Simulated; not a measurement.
# Anchor groups on 1,4-phenylene between Au (111), adatom

How much does the anchor group change the conductance?

**Method.** Plane waves with PAW datasets, PBE, no spin-orbit coupling. The bridge and the tips are relaxed, the rest of the electrodes held; T(E) comes from matching to semi-infinite leads, and G is the program's own average at 300 K. Faces are 3×3 cells of 74 metal atoms in all. The error column is the largest term of the program's estimate.

What came out:

| ends | G (G₀) | error term of G (%) |
| --- | --- | --- |
| amine ends | 0.026 | 41 |
| methyl sulfide ends | 0.036 | 72 |
| isocyanide ends | 0.045 | 32 |
| direct metal-carbon ends | 0.15 | 10 |
| thiolate ends | 0.54 | 29 |

**Reading.** The conductance runs from 0.026 G₀ (amine ends) to 0.54 G₀ (thiolate ends), a factor of 21.

Caveats: One built geometry a row, whose anchor torsions and contact lengths can move G severalfold; rows with an error term over 50 % are rough, and junctions over 400 %, saturated chains with a gauche kink, phenylene ethynylenes twisted by over 30°, acetylide ends, chain electrodes and runs without the program's own G are left out. Semilocal functionals put frontier levels too near the Fermi level, so values are too high as a rule, most of all where a resonance reaches the Fermi level. No row is spin-polarised. Runs on some systems are kept out of this data set and are not in the table, so it may lack members of the series.

Wall times in the study that this comes from, which may hold more runs than are used here (SCF, transmission and DOS, PBE, k-mesh 4×4×1, cutoff 420 eV), all on 1 × NVIDIA GB200 (shared by up to 2 runs) with 16 threads of Arm Neoverse V2, shared host:

| formula | atoms | wall time |
| --- | --- | --- |
| H4Au37C3N | 90 | 3 min |
| H5Au37C4S | 94 | 3.7 min |
| H2Au37C4N | 88 | 2.2 min |
| H2Au37C3 | 84 | 5.6 min |
| H2Au37C3S | 86 | 3.1 min |
